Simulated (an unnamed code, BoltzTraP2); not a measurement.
## Band extrema and thermoelectric coefficients of Cu3SF (invented, antiperovskite type)

Aim: where do the bands of Cu3SF (invented, antiperovskite type) have their extrema, how heavy are electrons and holes, and what Seebeck coefficient follows?

Calculated with the unnamed code; DFT PBEsol, scalar-relativistic, plane waves, PAW.

## Step 1: Starting point

The structure is cubic, space group Pm-3m (No. 221). Conventional cell: a = 5.220 Å, b = 5.220 Å, c = 5.220 Å, α = 90.00°, β = 90.00°, γ = 90.00°. Nearest to F lie 12 Cu at 3.69 Å. Nearest to S lie 6 Cu at 2.61 Å. Nearest to Cu lie 2 S at 2.61 Å. Farther neighbours and most contacts between anions are not listed.

## Step 2: A first look on a coarse mesh

A coarse mesh with broad smearing shows cheaply whether there is a gap and how far the cell is from rest. The later settings follow from it.

Input file input.yaml:

```yaml
crystal:
  lattice:
    - [5.22, 0.0, 0.0]
    - [0.0, 5.22, 0.0]
    - [0.0, 0.0, 5.22]
  atoms:
    - { symbol: F, position: [0.0, 0.0, 0.0] }
    - { symbol: S, position: [0.5, 0.5, 0.5] }
    - { symbol: Cu, position: [0.5, 0.5, 0.0] }
    - { symbol: Cu, position: [0.5, 0.0, 0.5] }
    - { symbol: Cu, position: [0.0, 0.5, 0.5] }
kpoints:
  mp_grid: { grid: [4, 4, 4] }
hamiltonian:
  xc: pbesol
scf:
  occupations: { method: gaussian, width: 0.1 }
output:
  forces: true
  stress: true
  eigenvalues: true
```

Launch:

```
> dft run input.yaml --threads 4 --pin off --max-ram 9216MiB --backend cpu --events-out ev --progress --plain --runs-dir out
```

Numbers of over 12 decimals in the logs are rounded to 6 here.

What it wrote:

```text
Engine: dft, x86_64-unknown-linux-gnu
Pseudopotentials: kind: paw
Pseudopotential: F, paw, valence charge 7, recommended cutoff 420 eV (normal), F.paw
Pseudopotential: S, paw, valence charge 6, recommended cutoff 420 eV (normal), S.paw
Pseudopotential: Cu, paw, valence charge 19, recommended cutoff 420 eV (normal), Cu.paw
Functional definition: PBEsol
  exchange = pbesol_x
  correlation = pbesol_c
Crystal: 5 atoms, lattice volume = 142.237 Å³
Basis set: ecut = 420 eV, 2801 PW (Γ), exchange–correlation on 72×72×72 points (8 copies of the dense FFT grid, shifted against one another)
Bands: 42, of which v1, the nominal top of the filled ones, is band 35 counted from 1 (34 counted from 0)
Symmetry: 48 space group operations
Space group: Pm-3m (ITA 221), of the structure as read, at distance tolerance 5.2e-5 Å
k-points: 10 of 64
Non-local potential: F, projectors of the file, l = 0: 2, l = 1: 2, l = 2: 1
Non-local potential: S, projectors of the file, l = 0: 2, l = 1: 2, l = 2: 2
Non-local potential: Cu, projectors of the file, l = 0: 3, l = 1: 2, l = 2: 3, l = 3: 1
PAW form: soft (Blöchl's): semilocal exchange-correlation on the pseudo side does not see the compensation charge
PAW frozen core: F, regenerated for the run's functional, and the local potential with it (the file was generated under x = pbe(κ = 0.804, μ = 0.219515), c = pbe(β = 0.066725))
PAW frozen core: S, regenerated for the run's functional, and the local potential with it (the file was generated under x = pbe(κ = 0.804, μ = 0.219515), c = pbe(β = 0.066725))
PAW frozen core: Cu, regenerated for the run's functional, and the local potential with it (the file was generated under x = pbe(κ = 0.804, μ = 0.219515), c = pbe(β = 0.066725))
PAW one-centre angular grid: F, 110 points (default); XC on 64 Gauss nodes
PAW one-centre angular grid: S, 110 points (default); XC on 64 Gauss nodes
PAW one-centre angular grid: Cu, 590 points (default); XC on 64 Gauss nodes
Initial density: superposition of atomic densities (neutral atoms: chi_scale 0, normalization atom), corrected by the library's trained network
Initial wavefunctions: pseudopotential atomic-orbital guess
Functional: x = pbesol(κ = 0.804, μ = 0.123457), c = pbesol(β = 0.046)
SCF iter   1: F=—  HF=-21445.318574 eV  |F-HF|=—  |Δ(HF+E_count)|=         —  Δρ=1.64e-2  dr2=4.09e-1  ethr=1.77e-3  ⟨swp⟩=6.7  Hψ=1581  notcnv=0
preconditioner: auto → Resta (q_TF=auto, 2.424 Å⁻¹)  ε∞=11.8  [insulator: Δε(μ)=0.607 eV  Ē_g=6.438 eV  σ=0.100 eV  W_gap=0.93  n_scr=32 (ndim 8)  ℏωp=21.1 eV  f_vac=0.299  D(μ)=1.03/eV (n_scr^D=0)  ε∞_Penn≈11.8]
SCF iter   2: F=—  HF=-21445.311621 eV  |F-HF|=—  |Δ(HF+E_count)|=   6.95e-3  Δρ=1.56e-2  dr2=2.62e-1  ethr=5.84e-4  ⟨swp⟩=2.0  Hψ=778  notcnv=0  defer=4
SCF iter   3: F=—  HF=-21445.269054 eV  |F-HF|=—  |Δ(HF+E_count)|=   4.26e-2  Δρ=2.15e-3  dr2=5.19e-3  ethr=3.75e-4  ⟨swp⟩=2.0  Hψ=689  notcnv=0  defer=3
automatic band count: iteration 3 solves 41 bands in place of 42: the levels show a gap, and the empty bands left out lie too high to hold charge; the band table lists the bands solved (type scf.n_extra_bands for more)
SCF iter   4: F=—  HF=-21445.269800 eV  |F-HF|=—  |Δ(HF+E_count)|=   7.46e-4  Δρ=1.69e-3  dr2=3.30e-3  ethr=7.42e-6  ⟨swp⟩=2.0  Hψ=694  notcnv=0  defer=4
SCF iter   5: F=—  HF=-21445.269555 eV  |F-HF|=—  |Δ(HF+E_count)|=   2.44e-4  Δρ=8.87e-4  dr2=1.67e-3  ethr=4.71e-6  ⟨swp⟩=2.0  Hψ=569  notcnv=0  defer=6
SCF iter   6: F=—  HF=-21445.269560 eV  |F-HF|=—  |Δ(HF+E_count)|=   4.24e-6  Δρ=1.83e-4  dr2=7.76e-5  ethr=2.39e-6  ⟨swp⟩=2.0  Hψ=449  notcnv=0  defer=3
automatic band count: iteration 6 solves 40 bands in place of 41: the levels show a gap, and the empty bands left out lie too high to hold charge; the band table lists the bands solved (type scf.n_extra_bands for more)
SCF iter   7: F=—  HF=-21445.269726 eV  |F-HF|=—  |Δ(HF+E_count)|=   1.67e-4  Δρ=9.08e-5  dr2=1.84e-5  ethr=1.11e-7  ⟨swp⟩=2.0  Hψ=623  notcnv=0  defer=3
SCF iter   8: F=—  HF=-21445.269742 eV  |F-HF|=—  |Δ(HF+E_count)|=   1.62e-5  Δρ=4.62e-5  dr2=3.52e-6  ethr=2.63e-8  ⟨swp⟩=2.0  Hψ=594  notcnv=0  defer=3
SCF iter   9: F=—  HF=-21445.269743 eV  |F-HF|=—  |Δ(HF+E_count)|=   2.17e-7  Δρ=2.05e-5  dr2=9.51e-7  ethr=5.03e-9  ⟨swp⟩=2.3  Hψ=517  notcnv=0  defer=3
SCF iter  10: F=—  HF=-21445.269742 eV  |F-HF|=—  |Δ(HF+E_count)|=   8.20e-8  Δρ=8.72e-6  dr2=1.85e-7  ethr=1.36e-9  ⟨swp⟩=1.0  Hψ=392  notcnv=0  defer=3
SCF iter  11: F=-21445.269742 eV  HF=-21445.269742 eV  |F-HF|=2.74e-9  |Δ(HF+E_count)|=   2.80e-8  Δρ=1.89e-6  dr2=7.95e-9  ethr=1.43e-10  ⟨swp⟩=6.0  Hψ=1221  notcnv=0
SCF 1 converged in 11 iterations: F = -21445.269742 eV  dr2 = 7.95e-9
  greatest PAW one-centre occupation: 1.000 electrons in one spin orbital (limit 2), on the Cu atom at site 2 (counted from 0), in its partial waves of l = 0
SCF converged after 11 iterations
Free energy (F): -21445.269742 eV
Harris-Foulkes:  -21445.269742 eV  (|F-HF|=2.74e-9)
Internal energy: -21445.267859 eV  (E = F + TS)
E sigma→0 (E₀):  -21445.268800 eV
Entropy (-TS):   -0.001884 eV (-0.377 meV/atom)
Fermi energy:    1.801027 eV
--- Per-component energies (eV) ---
  E_band       = -1868.698602
  E_kinetic    = 1198.363936
  E_local      = -19055.097083  (includes V_loc(G=0)·N_el)
  E_nonlocal   = 1342.436952
  E_hartree    = 8339.792138
  E_xc         = -421.283632
  E_vxc        = -507.406347  (∫ρ·V_xc dr)
  E_paw        = -5714.467799  (= ΣΔE_a)
  E_vpaw       = -1526.591430  (= ΣTr[D̂ρ^β])
  E_aug_tail   = 0.002871  (compensation charges beyond the density's cutoff)
  E_ewald      = -7135.738239
  E_core_change = 0.722999  (= ΣΔE_core)
  E_smearing   = -0.001884  (= −TS)
  E_closure    = 0.000000  (closes the sum)
  Σ components = -21445.269742   (vs F -21445.269742, Δ=0.00e0)
--- Forces (eV/Å), atoms counted from 1 ---
  atom   1  F     -0.00000000     0.00000000     0.00000000
  atom   2  S      0.00000000    -0.00000000     0.00000000
  atom   3  Cu     0.00000000     0.00000000    -0.00000000
  atom   4  Cu    -0.00000000    -0.00000000    -0.00000000
  atom   5  Cu     0.00000000     0.00000000     0.00000000
  max |Σ_I F_I| component: 1.30e-28 eV/Å
--- Stress (GPa, compression-positive) ---
      -11.849717       0.000000       0.000000
        0.000000     -11.849717       0.000000
        0.000000       0.000000     -11.849717
  P = ⅓ Tr σ = -11.8497 GPa (-118.497 kbar)
--- Band table (eV; the first three rows and the last of 10) ---
  k-point 0: bands = [... 31 lower, 1.1579, 1.3256, 1.3256, 1.3256, 1.8587, 3.5512, 3.5512, 8.0600, ... 1 higher]
  k-point 1: bands = [... 31 lower, 1.1296, 1.3053, 1.3808, 1.3808, 2.4155, 3.6252, 4.1966, 7.6720, ... 1 higher]
  k-point 2: bands = [... 31 lower, 1.1451, 1.2798, 1.4240, 1.4240, 2.6971, 3.7108, 5.1601, 7.3220, ... 1 higher]
  k-point 9: bands = [... 31 lower, 1.1651, 1.5640, 1.5640, 1.5640, 5.0436, 5.0436, 5.0436, 6.1241, ... 1 higher]
```

Run time: 0.88 s. Hardware: 4 threads of Intel Xeon Platinum 8488C (Sapphire Rapids), shared host; peak memory 0.51 GiB.

The column dr2 measures how far the density is from self-consistency, as an energy; F and HF (Harris–Foulkes) agree once it is small.

A gap read on the k-mesh alone can miss the band edges.

Numbers from this step:

- free energy: -21445.2697 eV
- energy at zero smearing: -21445.2688 eV
- smearing term TS: 0.001884 eV
- pressure: -11.85 GPa
- energy per atom: -4289.0538 eV
- volume per atom: 28.45 Å³
- VBM k: 0, -0.5, -0.5
- CBM k: 0, 0, 0
- gap on the ground-state mesh: 0.2046 eV
- direct gap on the ground-state mesh: 0.5330 eV

The cell starts stretched (-11.8 GPa), and the mesh shows a gap of 0.20 eV.

## Step 3: Rough relaxation

The start is far from rest, so a rough relaxation on the coarse mesh comes first.

input.yaml, as its differences from that of step 2:

```diff
@@ -21 +21,6 @@
   eigenvalues: true
+relax:
+  adjacent_minimum: "off"
+  f_tol: 0.05
+  max_steps: 80
+  cell: { stress_tol: 0.5 }
```

What it wrote:

```text
[...]
Crystal: 5 atoms, lattice volume = 142.237 Å³
Basis set: ecut = 420 eV, 2801 PW (Γ), exchange–correlation on 72×72×72 points (8 copies of the dense FFT grid, shifted against one another)
Bands: 42, of which v1, the nominal top of the filled ones, is band 35 counted from 1 (34 counted from 0)
Symmetry: 48 space group operations
[...]
k-points: 10 of 64
[...]
SCF iter   1: F=—  HF=-21445.318574 eV  |F-HF|=—  |Δ(HF+E_count)|=         —  Δρ=1.64e-2  dr2=4.09e-1  ethr=1.77e-3  ⟨swp⟩=6.7  Hψ=1581  notcnv=0
[...]
SCF iter  11: F=-21445.269742 eV  HF=-21445.269742 eV  |F-HF|=2.66e-9  |Δ(HF+E_count)|=   2.80e-8  Δρ=1.87e-6  dr2=7.97e-9  ethr=1.43e-10  ⟨swp⟩=7.6  Hψ=1307  notcnv=0
SCF 1 converged in 11 iterations: F = -21445.269742 eV  dr2 = 7.97e-9
[...]
relax step   1: F+E_penalty+E_count = -21445.26974240 eV  Δ(F+E_penalty+E_count) = +0.000e0 eV  max|allowed force component| = 8.038e-29 eV/Å  Δτ_max = 0.0000 Å  P = -11.850 GPa  Ω = 142.237 Å³  (11 SCF iters, dr2 threshold 1.00e-7 eV, accepted)
Crystal: 5 atoms, lattice volume = 122.432 Å³
Basis set: ecut = 420 eV, 2373 PW (Γ), exchange–correlation on 72×72×72 points (8 copies of the dense FFT grid, shifted against one another)
[...]
iter 1 solved again at ethr=1.95e-3 eV; its pass at ethr=3.10e-3 eV (dr2=1.37e0 eV) is discarded
[...]
SCF iter  10: F=-21446.830979 eV  HF=-21446.830979 eV  |F-HF|=1.18e-7  |Δ(HF+E_count)|=   2.72e-6  Δρ=1.01e-5  dr2=1.84e-7  ethr=7.14e-10  ⟨swp⟩=3.2  Hψ=1556  notcnv=0
SCF 2 converged in 10 iterations: F = -21446.830979 eV  dr2 = 1.84e-7
[...]
relax step   2: F+E_penalty+E_count = -21446.83097889 eV  Δ(F+E_penalty+E_count) = -1.561e0 eV  max|allowed force component| = 2.402e-28 eV/Å  Δτ_max = 0.0000 Å  P = -13.026 GPa  Ω = 122.432 Å³  energy of the carried Pulay correction = +1.778e-2 eV  (10 SCF iters, dr2 threshold 5.00e-7 eV, accepted)
Crystal: 5 atoms, lattice volume = 104.557 Å³
Basis set: ecut = 420 eV, 2007 PW (Γ), exchange–correlation on 72×72×72 points (8 copies of the dense FFT grid, shifted against one another)
[...]
SCF iter  10: F=-21448.313167 eV  HF=-21448.313167 eV  |F-HF|=4.83e-9  |Δ(HF+E_count)|=   2.52e-6  Δρ=7.24e-6  dr2=9.77e-8  ethr=7.14e-10  ⟨swp⟩=7.5  Hψ=1825  notcnv=0
SCF 3 converged in 10 iterations: F = -21448.313167 eV  dr2 = 9.77e-8
relax step   3: F+E_penalty+E_count = -21448.31316716 eV  Δ(F+E_penalty+E_count) = -1.482e0 eV  max|allowed force component| = 2.211e-29 eV/Å  Δτ_max = 0.0000 Å  P = -12.855 GPa  Ω = 104.557 Å³  energy of the carried Pulay correction = +3.630e-2 eV  (10 SCF iters, dr2 threshold 5.00e-7 eV, accepted)
[...]
relax step   4: F+E_penalty+E_count = -21449.48207774 eV  Δ(F+E_penalty+E_count) = -1.169e0 eV  max|allowed force component| = 1.604e-29 eV/Å  Δτ_max = 0.0000 Å  P = -9.175 GPa  Ω = 88.512 Å³  energy of the carried Pulay correction = +5.535e-2 eV  (10 SCF iters, dr2 threshold 5.00e-7 eV, accepted)
[...]
relax step   5: F+E_penalty+E_count = -21449.89069892 eV  Δ(F+E_penalty+E_count) = -4.086e-1 eV  max|allowed force component| = 8.109e-29 eV/Å  Δτ_max = 0.0000 Å  P = +2.639 GPa  Ω = 74.199 Å³  energy of the carried Pulay correction = +7.468e-2 eV  (9 SCF iters, dr2 threshold 5.00e-7 eV, accepted)
[...]
relax step   6: F+E_penalty+E_count = -21449.90392483 eV  Δ(F+E_penalty+E_count) = -1.323e-2 eV  max|allowed force component| = 2.083e-29 eV/Å  Δτ_max = 0.0000 Å  P = -0.259 GPa  Ω = 76.505 Å³  energy of the carried Pulay correction = +7.141e-2 eV  (8 SCF iters, dr2 threshold 5.00e-7 eV, accepted)
Basis set: ecut = 420 eV, 1503 PW (Γ), exchange–correlation on 60×60×60 points (8 copies of the dense FFT grid, shifted against one another)
[...]
SCF iter   7: F=-21449.887675 eV  HF=-21449.887675 eV  |F-HF|=2.76e-10  |Δ(HF+E_count)|=   6.91e-8  Δρ=1.30e-6  dr2=1.36e-9  ethr=7.14e-12  ⟨swp⟩=2.3  Hψ=1487  notcnv=0
SCF 7 converged in 7 iterations: F = -21449.887675 eV  dr2 = 1.36e-9
relax step   7: F+E_penalty+E_count = -21449.88767472 eV  Δ(F+E_penalty+E_count) = +1.625e-2 eV  max|allowed force component| = 8.429e-30 eV/Å  Δτ_max = 0.0000 Å  P = -0.480 GPa  Ω = 76.505 Å³  stress off target by 4.80e-1 GPa  SCF on the basis re-selected at this cell (its energy is not comparable with the rows above)  (7 SCF iters)
basis re-selected at this cell: Δ(F+E_penalty+E_count) = +1.625e-2 eV, ΔP = -0.221 GPa vs the last step (what re-selecting the basis moved, of the pressure what is left beyond the Pulay correction that the steps carried, after the strain that the cell walked since its last selection, with what the two solves' SCF thresholds leave and, on support functions, any second-order correction that the steps lacked; it is no measure of the basis error at this ecutwfc). The dense FFT grid was sized anew with the basis: this SCF ran on 30×30×30 points, the steps before it on 36×36×36, so part of this shift can come from that change (see relax.cell in the input reference). [rest of the remark cut]
SCF converged after 7 iterations
Free energy (F): -21449.887675 eV
[...]
Internal energy: -21449.887675 eV  (E = F + TS)
E sigma→0 (E₀):  -21449.887675 eV
Fermi energy:    9.083886 eV
[...]
--- Stress (GPa, compression-positive) ---
       -0.480153       0.000000      -0.000000
        0.000000      -0.480153      -0.000000
       -0.000000      -0.000000      -0.480153
  P = ⅓ Tr σ = -0.4802 GPa (-4.802 kbar)
--- Band table (eV; the first three rows and the last of 10) ---
  k-point 0: bands = [... 31 lower, 6.9550, 6.9550, 6.9550, 7.2120, 10.4105, 11.3538, 11.3538, 16.8697, ... 3 higher]
  k-point 1: bands = [... 31 lower, 7.0605, 7.0989, 7.0989, 7.1215, 10.8494, 11.5420, 12.4010, 15.6289, ... 3 higher]
  k-point 2: bands = [... 31 lower, 7.2338, 7.2375, 7.2375, 7.2956, 10.9492, 11.8131, 13.8814, 14.6750, ... 3 higher]
  k-point 9: bands = [... 31 lower, 7.0680, 8.2685, 8.2685, 8.2685, 11.1450, 11.1450, 11.1450, 16.8801, ... 3 higher]
--- Relaxed structure (6 steps of the walk, 6 accepted, 1 SCFs on fresh bases) ---
  F+E_penalty+E_count = -21449.88767472 eV   max|allowed force component| = 8.429e-30 eV/Å   (the final SCF, on the basis selected at the relaxed cell)
  cell:  # Å, volume = 76.5053 Å³
    - [4.245190, 0, 0]
    - [0, 4.245190, 0.0]
    - [0, 0.0, 4.245190]
  atoms:
    - { symbol: F, position: [0, 0, 0] }
    - { symbol: S, position: [0.5, 0.5, 0.5] }
    - { symbol: Cu, position: [0.5, 0.5, 0] }
    - { symbol: Cu, position: [0.5, 0, 0.5] }
    - { symbol: Cu, position: [0, 0.5, 0.5] }
```

Wall time 6.5 s (4 threads); peak memory 0.56 GiB; 23 s of CPU time.

Step by step:

```csv
step,energy less that of the first step (eV),largest force component (eV/Å),pressure (GPa),volume (Å³)
1,0.0000,0.0000,-11.85,142.24
2,-1.5612,0.0000,-13.03,122.43
3,-3.0434,0.0000,-12.86,104.56
4,-4.2123,0.0000,-9.18,88.51
5,-4.6210,0.0000,2.64,74.20
6,-4.6342,0.0000,-0.26,76.51
7*,-4.6179,0.0000,-0.48,76.51
```

Relaxation steps marked * repeat the geometry before them on a plane-wave basis chosen anew for their cell, so energy and pressure can jump there.

The run keeps the 48 symmetry operations that it works with, so distortions that break them were not tested.

```csv
cell as run,before,after,change
a (Å),5.220,4.245,-18.7 %
b (Å),5.220,4.245,-18.7 %
c (Å),5.220,4.245,-18.7 %
volume (Å³/atom),28.45,15.30,-46.2 %
```

The relaxed structure:

```xyz
5
Lattice="4.2452 0.0000 0.0000 0.0000 4.2452 0.0000 0.0000 0.0000 4.2452" Properties=species:S:1:pos:R:3 pbc="T T T"
F     0.0000    0.0000    0.0000
S     2.1226    2.1226    2.1226
Cu    2.1226    2.1226    0.0000
Cu    2.1226    0.0000    2.1226
Cu    0.0000    2.1226    2.1226
```

This step gave:

```
free energy                         : -21449.8877 eV
pressure                            : -0.4802 GPa
energy per atom                     : -4289.9775 eV
volume per atom                     : 15.30 Å³
VBM k                               : -0.5, -0.5, -0.5
CBM k                               : 0, -0.5, -0.5
gap on the ground-state mesh        : 1.631 eV
direct gap on the ground-state mesh : 1.778 eV
```

The relaxation ends with a pressure of -0.48 GPa.

(Continued in part 2 of 3.)

[Launcher and loader lines and one remark on files are left out of these logs.]

[Logs are printed without paths, hosts, clocks, repeated set-up lines and the standing remarks that a program may print on its own settings, such as how far it seeks lower states.]

[Hosts, paths, dates, database ids (printed as entryN), source tags and the programs' standing remarks are cut or masked in the printed files.]
